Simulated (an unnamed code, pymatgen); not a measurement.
## What does Al₂HgC₂ look like in a diffractometer?

Space group P-3m1 (no. 164), a = 3.4510 Å, c = 6.5681 Å.

| site | atom | x | y | z |
| --- | --- | --- | --- | --- |
| 1a | Hg | 0 | 0 | 0 |
| 2d | Al | 2/3 | 1/3 | 0.6485 |
| 2d | C | 2/3 | 1/3 | 0.3102 |

A made-up structure: cell and coordinates come from a PBE relaxation of a made-up starting structure.

Predict the lines for Cu Kα (mean) X-rays, λ = 1.54184 Å, 0° to 90° (lines of intensity 1 or more), with isotropic B of 0.94 Å² (Hg), 1.33 Å² (Al) and 1.72 Å² (C).

```csv
2θ (°),d (Å),I,hkl
13.481,6.5680,68.0,001
27.154,3.2840,15.8,002
29.897,2.9887,34.7,100
32.926,2.7203,100.0,101
40.825,2.2104,52.5,102
41.234,2.1894,12.8,003
51.761,1.7662,15.5,013
53.074,1.7255,17.6,110
55.024,1.6689,11.9,111
56.003,1.6420,1.8,004
60.622,1.5275,9.8,112
62.114,1.4943,4.2,200
63.886,1.4571,12.8,201
64.781,1.4391,12.4,104
69.054,1.3601,9.5,022
69.341,1.3552,13.7,113
71.871,1.3136,1.1,005
77.307,1.2342,4.3,203
79.741,1.2026,5.8,105
80.797,1.1895,3.3,114
86.073,1.1296,3.1,210
87.654,1.1133,9.7,211
88.461,1.1052,4.8,204
```

The strongest lines are 101 at 32.93°, 001 at 13.48° and 102 at 40.83°. These are simulated lines (pymatgen; kinematic powder X-ray diffraction, neutral independent atoms without anomalous dispersion, Lorentz-polarisation factor of an unpolarised beam without monochromator). In this Laue class inequivalent planes fall at the same angle; a line is named by one strong member, which may differ between radiations.

Predict the lines for neutrons of λ = 1.225 Å, 10° to 70° (the 25 strongest lines), with no thermal factor.

```csv
2θ (°),d (Å),I,hkl
10.702,6.5680,3.9,001
21.498,3.2840,0.1,002
23.652,2.9887,1.2,100
26.025,2.7203,100.0,101
32.175,2.2104,70.5,102
32.492,2.1894,32.3,003
40.583,1.7662,7.8,013
41.583,1.7255,68.6,110
43.063,1.6689,1.6,111
43.804,1.6420,1.1,004
47.279,1.5275,0.1,112
48.395,1.4943,0.3,200
49.714,1.4571,30.8,021
50.378,1.4391,27.1,104
53.528,1.3601,28.7,202
53.739,1.3552,80.0,113
55.585,1.3136,0.0,005
59.505,1.2342,4.1,203
61.238,1.2026,24.1,105
61.984,1.1895,3.9,114
65.670,1.1296,0.4,210
66.759,1.1133,39.1,211
67.312,1.1052,17.4,024
68.046,1.0947,6.8,006
69.975,1.0682,38.6,212
```

The strongest lines are 101 at 26.02°, 113 at 53.74° and 102 at 32.17°. These are simulated lines (pymatgen; kinematic powder neutron diffraction, constant wavelength, bound coherent scattering lengths of natural elements, Lorentz factor 1/(sin² θ cos θ), nuclear scattering alone). In this Laue class inequivalent planes fall at the same angle; a line is named by one strong member, which may differ between radiations.

Scattering powers: Hg Z = 80, b = 12.692 fm, Al Z = 13, b = 3.449 fm and C Z = 6, b = 6.646 fm.

Measured cost of the runs behind these results (Al2HgC2), all on 4 threads of AMD EPYC 9B14 (Zen 4), shared host:

| program | run | level | atoms | k-mesh | cutoff | wall time |
| --- | --- | --- | --- | --- | --- | --- |
| pymatgen | X-ray powder pattern | – | – | – | – | 1.1 s |
| pymatgen | neutron powder pattern | – | – | – | – | 1.1 s |
| unnamed code | cell relaxation | PBE | 5 | 9×9×5 | 420 eV | 6.4 s |

[Logs are printed without paths, hosts, clocks, repeated set-up lines and the standing remarks that a program may print on its own settings, such as how far it seeks lower states.]

[A formula made up here can match a known compound.]
